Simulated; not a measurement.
# What other settings do to the phonons of Li5Sc (built on the sites of a database entry of YCu5), part 2 of 2

Aim: a phonon run on Li5Sc (built on the sites of a database entry of YCu5) at the usual settings, then tests of other inputs against it.

DFT LDA, scalar-relativistic, plane waves, norm-conserving pseudopotentials.

So far, highest frequency on the path or at a solved wavevector (cm⁻¹): step 3 (the dispersion) 513.

The structure was built from a prototype and need not be the compound's stable phase.

## Step 5: Test: shifted k mesh

The change under test: shifted k mesh. A shifted mesh samples other points and can lower the symmetry.

input.yaml

```yaml
crystal:
  lattice:
    - [5.4587728257, -3.2997e-06, 0.0]
    - [-2.7293835553, 4.7274375904, 0.0]
    - [0.0, 0.0, 4.4051032889]
  atoms:
    - { symbol: Sc, position: [0.0, 0.0, 0.0] }
    - { symbol: Li, position: [0.5, 0.0, 0.5] }
    - { symbol: Li, position: [0.5, 0.5, 0.5] }
    - { symbol: Li, position: [0.0, 0.5, 0.5] }
    - { symbol: Li, position: [0.3333333333, 0.6666666667, 0.0] }
    - { symbol: Li, position: [0.6666666667, 0.3333333333, 0.0] }
kpoints:
  mp_grid: { grid: [6, 6, 8], shift: [0.5, 0.5, 0.5] }
hamiltonian:
  xc: lda
  pseudopotentials: { kind: nc }
scf:
  occupations: { method: methfessel_paxton, width: 0.15 }
output:
  eigenvalues: true
phonons:
  method: dfpt
  qmesh: [2, 2, 2]
  temperatures: { t_max: 1000, t_step: 50 }
  qpath:
    path:
      - [[0.0, 0.0, 0.0], [0.5, 0.0, 0.0], [0.33333333, 0.33333333, 0.0], [0.0, 0.0, 0.0], [0.0, 0.0, 0.5], [0.5, 0.0, 0.5], [0.33333333, 0.33333333, 0.5], [0.0, 0.0, 0.5]]
      - [[0.5, 0.0, 0.5], [0.5, 0.0, 0.0]]
      - [[0.33333333, 0.33333333, 0.5], [0.33333333, 0.33333333, 0.0]]
    npoints: 10
```

On the command line:

```
$ dft run input.yaml --threads 8 --pin off --max-ram 14336MiB --backend cpu --events-out ev --progress --plain --runs-dir out
```

The program printed:

```text
Warning: crystal.symmetry: narrowed to the stabiliser of the k-point mesh — unitary ops 24 → 8; excluded 16 operations that carry a point of the 6×6×8 mesh (shift [0.5, 0.5, 0.5]) off the mesh (the run samples exactly the mesh kpoints.mp_grid names, as under crystal.symmetry.detect: false, and its converged state has the mesh's symmetry, not the crystal's; ε∞, the Born charges and the force constants of a linear response (`dielectric:` by the response, `phonons.method: dfpt`) are averaged over those of the crystal's operations that the state keeps within a tolerance, where `mesh_tensors`, `unaveraged_element` or `gamma_mean_max_change_ev_ang2` stands beside them; [rest of the remark cut]
[...]
Crystal: 6 atoms, lattice volume = 113.678 Å³
Basis set: ecut = 1061.244064 eV, 8945 PW (Γ), exchange–correlation on 120×120×96 points (8 copies of the dense FFT grid, shifted against one another)
Bands: 19, of which v1, the nominal top of the filled ones, is band 13 counted from 1 (12 counted from 0)
Symmetry: 8 space group operations
k-points: 48 of 288
[...]
SCF iter   1: F=—  HF=-2284.769804 eV  |F-HF|=—  |Δ(HF+E_count)|=         —  Δρ=4.53e-2  dr2=7.93e0  ethr=3.10e-3  ⟨swp⟩=5.9  Hψ=4659  notcnv=0
[...]
SCF iter  13: F=-2282.920081 eV  HF=-2282.920081 eV  |F-HF|=0.00e0  |Δ(HF+E_count)|=  1.82e-11  S|Δr|=    0.00e0  Δρ=2.42e-8  dr2=7.73e-13  ethr=1.00e-12  ⟨swp⟩=6.2  Hψ=4504  notcnv=0
SCF 1 converged in 13 iterations: F = -2282.920081 eV  dr2 = 7.73e-13
Symmetry: 24 space group operations
k-points: 35 of 288
[...]
SCF iter   9: F=-2282.916131 eV  HF=-2282.916131 eV  |F-HF|=9.09e-13  |Δ(HF+E_count)|=  3.18e-12  S|Δr|=    0.00e0  Δρ=8.98e-8  dr2=3.12e-12  ethr=1.00e-12  ⟨swp⟩=3.0  Hψ=1703  notcnv=0
SCF 2 converged in 9 iterations: F = -2282.916131 eV  dr2 = 3.12e-12
[...]
WARN: eigensolver did not converge in 4 slots of this pass, the one above among them; of largest residual over every band (k=11): 1 band(s) unlocked (lowest unlocked band 18, counted from 0; max residual 1.24e-4 eV among the unlocked bands, 1.24e-4 eV over every band); of lowest unlocked band (k=8): band 18
[...]
SCF converged after 13 iterations
[...]
Free energy (F): -2282.920081 eV
[...]
Internal energy: -2282.922221 eV  (E = F + TS)
E sigma→0 (E₀):  -2282.920616 eV
Entropy (-TS):   0.002140 eV (0.357 meV/atom)
Fermi energy:    2.891539 eV
Step filling:    the computed levels leave a gap of 0.0181 eV = 0.1 smearing widths at the electron count; against every level under it full and every level over it empty, smearing changes F+E_penalty+E_count by +3.619 meV and its σ→0 estimate by +3.084 meV
[...]
--- Band table (eV; the first three rows and the last of 48) ---
  k-point 0: bands = [... 9 lower, -0.9518, 2.3142, 2.6272, 2.9907, 3.3527, 3.6717, 3.8239, 3.8510, ... 2 higher]
  k-point 1: bands = [... 9 lower, -0.7600, 2.3858, 2.5301, 2.6751, 3.1321, 3.4070, 3.7233, 4.1214, ... 2 higher]
  k-point 2: bands = [... 9 lower, -0.3905, 1.7312, 2.5202, 2.7517, 3.0837, 3.1884, 3.5308, 4.2823, ... 2 higher]
  k-point 47: bands = [... 9 lower, 0.8862, 1.4479, 1.8579, 2.2924, 2.9978, 3.4145, 3.4246, 3.8354, ... 2 higher]
[...]
ASR residual: 1.207e-4 → 0.000e0 eV/Å²; symmetrization residual: 6.845e-7 eV/Å²
  The mean over the crystal's operations that its state keeps, some of which do not keep the k mesh, moved the zone centre's force constants by up to 2.103e-2 eV/Å²
  ASR residual per site (eV/Å²): 1.21e-4 2.47e-6 1.57e-6 2.35e-6 3.41e-6 3.41e-6
[...]
--- Phonons (arbitrary-q DFPT): 6 irreducible q on the 2×2×2 mesh ---
[...]
q = [0.0000, -0.5000, 0.0000] (star 2, 15 solved perturbations on 72 of 288 k-point pairs; hermiticity 8.16e-7, symmetrization 1.59e-13, the responses' own estimated error 3.3e-5 eV/Å²): -80.66 65.23 88.81 110.26 134.89 153.75 183.57 196.70 199.29 236.49 269.29 285.26 290.91 323.96 383.31 417.81 429.38 438.13
[...]
interpolated dispersion: 93 rows × 18 modes
[...]
```

Elapsed: 5.3 min, on 8 threads of Arm Neoverse V2, shared host; peak memory 1.8 GiB; 40 min of CPU time.

Numbers from this step:

```yaml
sum_rule_residual_before_enforcement: 1.21e-4 eV/Å²
lowest_frequency_on_the_path: -191.1 cm⁻¹
highest_frequency_on_the_path_or_at_a_solved_wavevector: 511.9 cm⁻¹
highest_optical_mode_at_the_zone_centre_no_lo_to_term: 471.5 cm⁻¹
lowest_optical_zone_centre_mode: -169.7 cm⁻¹
lowest_mode_on_the_q_mesh_acoustic_modes_at_gamma_apart: -191.1 cm⁻¹
```

Frequencies (cm⁻¹) solved at each irreducible wavevector; negative means imaginary. Frequencies by wavevector, by row:

```tsv
q in reciprocal lattice units	star	mode 1	mode 2	mode 3	mode 4	mode 16	mode 17	mode 18
0 0 0	1	-169.7	0	0	0	373	453.1	471.5
0 0 -0.5	1	-191.1	-42.5	12.7	12.7	364.7	364.7	511.9
0 -0.5 0	2	-80.7	65.2	88.8	110.3	417.8	429.4	438.1
0 -0.5 -0.5	2	-92.2	-52.5	-49.5	106.1	360.1	413.4	468
-0.5 -0.5 0	1	-80.7	65.2	88.8	110.3	417.8	429.4	438.1
-0.5 -0.5 -0.5	1	-92.2	-52.5	-49.5	106.1	360.1	413.4	468
```

Patterns of degenerate modes are one choice out of their space. Modes at Γ, with each element's share of the kinetic energy (negative means imaginary):

```tsv
mode	frequency (cm⁻¹)	symmetry	Sc %	Li %
1	-169.7	B1u	0	100
2	0.0	acoustic	56	44
3	0.0	acoustic	56	44
4	0.0	acoustic	56	44
5	94.4	A2u	43	57
6	125.6	E1u	27	73
7	125.6	E1u	27	73
8	230.8	E1u	16	84
9	230.8	E1u	16	84
10	287.5	E2g	0	100
11	287.5	E2g	0	100
12	292.8	E2u	0	100
13	292.8	E2u	0	100
14	331.3	E1u	1	99
15	331.3	E1u	1	99
16	373.0	B1g	0	100
17	453.1	A2u	0	100
18	471.5	B2u	0	100
```

With shifted k mesh the modes at Γ move by up to 7.9 cm⁻¹.

## Step 6: Outcome

```yaml
highest_optical_mode_at_the_zone_centre_no_lo_to_term_base: 470 cm⁻¹
lowest_optical_zone_centre_mode_base: -168 cm⁻¹
highest_optical_mode_at_the_zone_centre_no_lo_to_term_shifted_k_mesh: 472 cm⁻¹
lowest_optical_zone_centre_mode_shifted_k_mesh: -170 cm⁻¹
```

With three SCF iterations the run did not converge: too few SCF iterations. With shifted k mesh the modes at Γ move by up to 7.9 cm⁻¹. The base run itself has imaginary modes: it ran to its end, but the structure is not a minimum. The q mesh stands for a supercell only 8.8 Å across, so branches between the solved wavevectors are rough. With no gap, or one that is small against the smearing, the frequencies hang on the k mesh and the smearing, most of all near Kohn anomalies. The starting cell was built on a prototype and not taken from a measurement, so the phase need not exist. These are harmonic frequencies at zero temperature: anharmonic shifts, linewidths and thermal expansion are left out.

[Logs are printed without paths, hosts, clocks, repeated set-up lines and the standing remarks that a program may print on its own settings, such as how far it seeks lower states.]

[Hosts, paths, dates, database ids (printed as entryN), source tags and the programs' standing remarks are cut or masked in the printed files.]
